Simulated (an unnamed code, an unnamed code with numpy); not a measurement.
## Al5Ga3As8 (alloy, x = 0.375, one random ordering in a cell of 16 atoms, cell built by hand): Seebeck coefficient, 900 K against p-type doping, fitted and tested on a withheld row

The structure was built from a prototype and need not be the compound's stable phase.

System: Al5Ga3As8 (alloy, x = 0.375, one random ordering in a cell of 16 atoms, cell built by hand), 5 Al, 3 Ga and 8 As in the cell, space group I-4m2. Cell as run: a = 8.023, b = 8.023, c = 8.023 Å, angles 120.0, 120.0, 90.0°, 16 atoms.

Method: DFT r2SCAN, scalar-relativistic, plane waves, PAW; PAW set soft_1 (unnamed code). Settings shared by all rows: cutoff 500 eV. At 300 K and 1e18 cm⁻³ the electrons give a Lorenz number of 2.17e-8 V²/K², against 1.86e-8 for one parabolic band: non-parabolic or further bands raise it, and so does an edge that the interpolation resolves poorly, so the value is rough. Semilocal functionals usually give gaps that are too small, and light masses that are too light along with them. Spin–orbit coupling is left out, which can shift and split bands of the heavier elements.

Boltzmann transport in rigid bands with a constant relaxation time, without phonon drag. Mean of the diagonal.

Computed values, one withheld:

```
p-type doping (cm⁻³)  Seebeck coefficient, 900 K (μV/K)
            1.000e17                              887.3
            1.000e18                                  ?
            3.000e18                              602.9
            1.000e19                              499.2
            3.000e19                              404.8
            1.000e20                              302.0
            3.000e20                              210.3
            1.000e21                              118.2
```

Q: Choose a law, fit it, and give the withheld Seebeck coefficient, 900 K (p-type doping = 1.000e18 cm⁻³).

**Law.** For a non-degenerate semiconductor the Seebeck coefficient moves by (k/e) ln 10 = 198 μV/K for each decade of carriers, a straight line in log10 n. Only rows with |S| over 200 μV/K (a picked bound, near the onset of degeneracy) and past any maximum of |S| are used. In symbols, S = c0 + c1 log10 n, with Seebeck coefficient, 900 K in μV/K.

**Fit.** Least squares on 6 rows: the means are 19.0718 for log10 n and 484.417 for the value; the sums about the means are Sxx = 7.65163 and Sxy = -1493. So c1 = Sxy/Sxx = -195.122 and c0 = 484.417 − c1 × 19.0718 = 4205.74.

```
p-type doping (cm⁻³)  log10 n  computed     fit  computed − fit
            1.000e17       17     887.3  888.67           -1.37
            3.000e18   18.477     602.9  600.47            2.43
            1.000e19       19     499.2  498.42            0.78
            3.000e19   19.477     404.8  405.35           -0.55
            1.000e20       20     302.0  303.30           -1.30
            3.000e20   20.477     210.3  210.23            0.07
```

The slope is -195 μV/K a decade, 98 % of the non-degenerate 198.

**Prediction.** At p-type doping = 1.000e18 cm⁻³, log10 n = 18, so the law predicts 693.54 μV/K. The computed value is 697.5 μV/K, 3.96 above the prediction (0.6 % of it). The row lies between fitted rows, so this is an interpolation. The miss is 3 times the rms residual of the fit, 1.31.

Wall times in the study that this comes from, which may hold more runs than are used here (unnamed code, r2SCAN, Al5Ga3As8, 16 atoms, k-mesh 4×4×4, cutoff 500 eV), all on 4 threads of Intel Xeon at 2.50GHz (Skylake/Cascade Lake), shared host:

| run | dense mesh | runs | wall time |
| --- | --- | --- | --- |
| SCF | – | 1 | 47 s |
| cell relaxation | – | 2 | 2.9 min each |
| SCF, dense-mesh levels and bands, from a saved state | 8×8×8 | 1 | 4.3 min |
| SCF and states at listed k-points, from a saved state | – | 1 | 4.5 min |

Each time is that of one step. Some steps read the files of earlier runs, which need not all be listed here.

[Launcher and loader lines and one remark on files are left out of these logs.]

[Logs are printed without paths, hosts, clocks, repeated set-up lines and the standing remarks that a program may print on its own settings, such as how far it seeks lower states.]

[Hosts, paths, dates, database ids (printed as entryN), source tags and the programs' standing remarks are cut or masked in the printed files.]
